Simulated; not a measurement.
# Vacuum-level step, band gap and interlayer charge of an AB-stacked 1T-SbSI bilayer

## What is wanted

A 1T-SbSI sheet has sulfur on one face and iodine on the other, so it carries a dipole along its normal. For a contact or a photodetector, three numbers matter: the difference in vacuum level between the two faces, the gap left when two sheets are stacked the same way up, and the charge that shifts between them.

This layered form is treated as hypothetical. Its cell was built from a structure type and relaxed. The known SbSI crystal consists of chains, and its ferroelectric properties are not carried over to it.

## Model

Averaged over planes parallel to the layer, the electrostatic potential $V$ obeys Poisson's equation, $V''(z)=-\rho(z)/\varepsilon_0$. For a neutral sheet with no field outside, integrating twice gives the Helmholtz step

$$V(+\infty)-V(-\infty)=\frac{1}{\varepsilon_0}\int z\,\rho(z)\,dz=\frac{p}{\varepsilon_0A}.$$

An electron's energy changes by $-e$ times this, so it is lower on the side to which the dipole points.

Since an ideal dipole sheet has no field outside, a second sheet feels only a constant shift. If both layers stay rigid and their states do not mix, the steps add and each sheet's bands ride on the steps below:

$$\Delta_n=n\Delta_1,\qquad E_{g,n}=E_{g,1}-(n-1)|\Delta_1|.$$

A departure from additivity can be expressed as a charge. Let $q$ electrons per cell move from the mid-plane of the lower sheet to that of the upper. The field between these planes has magnitude $q/(\varepsilon_0A)$, with $q$ in units of $e$. It fills about half of each sheet, and the two halves together respond like one whole sheet of polarisability $\alpha$. Their induced dipole shortens the effective spacing:

$$\delta\Delta=\frac{q\,d_{eff}}{\varepsilon_0A},\qquad d_{eff}=d-\ell,\qquad \ell=\frac{\alpha}{\varepsilon_0A}.$$

| quantity | symbol | value | unit | origin |
| --- | --- | --- | --- | --- |
| dipole of a cell of the monolayer along the upward normal | $p$ | −0.03280 | e Å | computed [1] |
| area of its cell | $A$ | 14.03 | Å² | computed [1] |
| distance between its outer atomic planes | $t$ | 3.479 | Å | computed [1] |
| sheets in the stack | $n$ | 2 | – | from the cell |
| distance between the mid-planes of neighbouring sheets | $d$ | 6.590 | Å | computed [1] |
| dipole per unit field of the monolayer's cell, small fields | $\alpha$ | 0.4275 | e Å²/V | computed [2] |
| computed step of the stack | $\Delta_n^{ref}$ | 0.7299 | eV | computed [1] |
| gap of the monolayer | $E_{g,1}$ | 1.601 | eV | computed [1] |
| area of the stack's cell | $A_s$ | 14.01 | Å² | computed [1] |

[1] Computed: unnamed code, plane-wave DFT, PBE-D3(BJ), built-in PAW.

[2] Computed: unnamed code, plane-wave DFT, PBE-D3(BJ), built-in PAW; response to a field along the normal, atoms held.

Constants: $\varepsilon_0$ = 8.8542×10⁻¹² F/m; $e$ = 1.6022×10⁻¹⁹ C; $c$ = 2.9979×10⁸ m/s.

## Working

**One sheet.** In units suited to the data,

$$\tilde\varepsilon_0=\frac{8.8542\times10^{-12}}{1.6022\times10^{-19}}\times10^{-10}=0.005526\ \frac{e}{\text{V Å}}.$$

The vacuum level above the layer, less that below, is

$$\Delta_1=-\frac{-0.03280}{0.005526\times14.03}=0.4231\ \text{eV}.$$

The dipole points down, so the upper vacuum level is the higher one. In debye, with $1\ \text{D}=10^{-21}/c$ C m and $c$ in m/s,

$$p_D=(-0.03280)(1.6022\times10^{-19})(10^{-10})(2.9979\times10^{8})(10^{21})=-0.158\ \text{D}.$$

Spread evenly over the distance between the outer atomic planes, the step would correspond to a field of

$$F_{in}=\frac{0.4231}{3.479}\times10=1.22\ \text{V/nm},$$

where the factor 10 converts V/Å to V/nm. This is only a mean: the actual field varies strongly inside the layer.

**Two sheets.** The additive step and the staircase gap are

$$\Delta_2=2\times0.4231=0.8462\ \text{eV},$$

$$E_{g,2}=1.601-(2-1)\times0.4231=1.18\ \text{eV}.$$

In this picture the valence edge lies on the upper sheet and the conduction edge on the lower.

**Charge between the layers.** The screening length and the effective spacing are

$$\ell=\frac{0.4275}{0.005526\times14.03}=5.514\ \text{Å},\qquad d_{eff}=6.590-5.514=1.08\ \text{Å}.$$

The full calculation of the stack gives a step of 0.7299 eV, which differs from the sum by $0.7299-0.8462=-0.1163$ eV. The charge needed to account for this is

$$q=\frac{-0.1163\times0.005526\times14.03}{(2-1)\times1.08}=-0.00835\ e.$$

The minus sign means that electrons have shifted towards the lower sheet. As a sheet density,

$$n_s=\frac{0.00835}{14.03}\times10^{16}=5.95\times10^{12}\ \text{cm}^{-2}.$$

These are not free carriers, because the staircase leaves a gap.

| quantity | model | reference value | unit | model less reference |
| --- | --- | --- | --- | --- |
| vacuum step of the stack | 0.8462 | 0.7299 (a) | eV | +0.116 (+15.9 %) |
| gap of the stack (a negative value means overlapping bands) | 1.18 | 1.28 (a) | eV | −0.10 |

(a) Full calculation, as in [1].

## Reading the result

The reference is a full calculation of the bilayer with the same functional, so the comparison tests additivity. It does not test the single-sheet step, for which the Helmholtz relation is an identity.

Additivity overestimates the step by 15.9 %. The change of cell area, from 14.03 to 14.01 Å$^2$, does not by itself explain this: at fixed dipole it alters the step by only about 0.1 %, and upwards. The likely cause, argued rather than shown, is overlap and polarisation where the two faces meet, which produce a dipole opposed to the layers' own.

The gap is consistent with this. A smaller offset between the layers should widen the gap by about the missing step, and the full gap is indeed 0.10 eV wider than the estimate. What remains is small: 1.28 − (1.601 − 0.4231 + 0.1163) = −0.01 eV. Mixing of band-edge states would have this sign, but the bands do not show that it is the cause. In the full calculation the two lowest conduction bands at the zone centre lie nearly half an electronvolt apart, more than the offset of about 0.3 eV that is left when the missing step is taken from the step of one sheet. If two levels simply repelled each other, the lower would sink by half the excess, roughly (0.5 − 0.3)/2 = 0.1 eV, which is several times the remainder. Measured from the vacuum level on its own side, the lower band in fact lies only slightly below its place in the single sheet, while the upper one lies clearly higher. The extra separation thus comes mainly from the upper band, which does not set the gap, and the origin of the remainder stays open.

For design purposes, the directly computed bilayer values, 0.7299 eV for the step and 1.28 eV for the gap, are preferable to the additive ones. This gap is indirect: the conduction edge lies at the zone centre and the valence edge away from it. In a photodetector, direct absorption therefore begins at a higher photon energy, which is not given here. As a prediction for a real bilayer the gap is less certain. A semilocal functional usually makes gaps too small, while spin–orbit coupling in antimony and iodine, for which no separate correction is applied here, could lower the gap.

The charge is an interpretation of the missing step, not an independent result. If it sat on the facing atomic planes, $d-t$ or about 3.1 Å apart, with no screening between them, about a third as much would suffice. A rearrangement of electrons within the interface could even produce the same dipole without net transfer from sheet to sheet.

## What would improve the numbers

The density of the bilayer, less the densities of its two sheets held at the same atomic positions, would show where the charge goes. The dipoles of those held sheets would separate the effect of relaxation from that of contact. A hybrid-functional or quasiparticle calculation with spin–orbit coupling would give a better gap.

## The limiting input

For one sheet the limit is the dipole, since $\Delta_1\propto p/A$. The dipole is a small remainder of opposing contributions from the two faces, and an error of 0.01 $e$ Å would move the step by about 0.13 eV. The calculations of the single sheet and of the stack both carry a warning that the exchange–correlation potential is rough where the electron density is thin; what this does to the steps is not assessed here.

For the charge, the limit is the effective spacing, a small difference between two much larger lengths, with $q\propto1/(d-\ell)$. Raising $\alpha$ by 1 % increases the inferred charge by about 5 %; raising $d$ by 1 % reduces it by about 6 %. The $\alpha$ used here belongs to a sheet whose atoms are held, whereas the atoms of the stack were free to shift. Runs in which the atoms could follow the field were also made, but are left out here. With the further doubt about where the charge sits, only its order of magnitude, several thousandths of an electron per cell, should be relied on.

Measured cost of this study's runs, whether or not they are used above (PBE-D3(BJ), SbSI, k-mesh 12×12×1, cutoff 420 eV), on shared hosts:

| run | atoms | hardware | runs | wall time |
| --- | --- | --- | --- | --- |
| SCF, bands and DOS | 6 | 4 threads of Intel Xeon Platinum 8259CL at 2.50GHz (Skylake/Cascade Lake) | 1 | 30 s |
| SCF, bands and DOS | 3 | 4 threads of Arm Neoverse V2 | 2 | 11 to 12 s each |
| SCF and bands | 3 | 4 threads of Arm Neoverse V2 | 4 | 7.7 to 8.2 s each |
| relaxation of atoms | 3 | 4 threads of Arm Neoverse V2 | 2 | 9.1 to 9.2 s each |
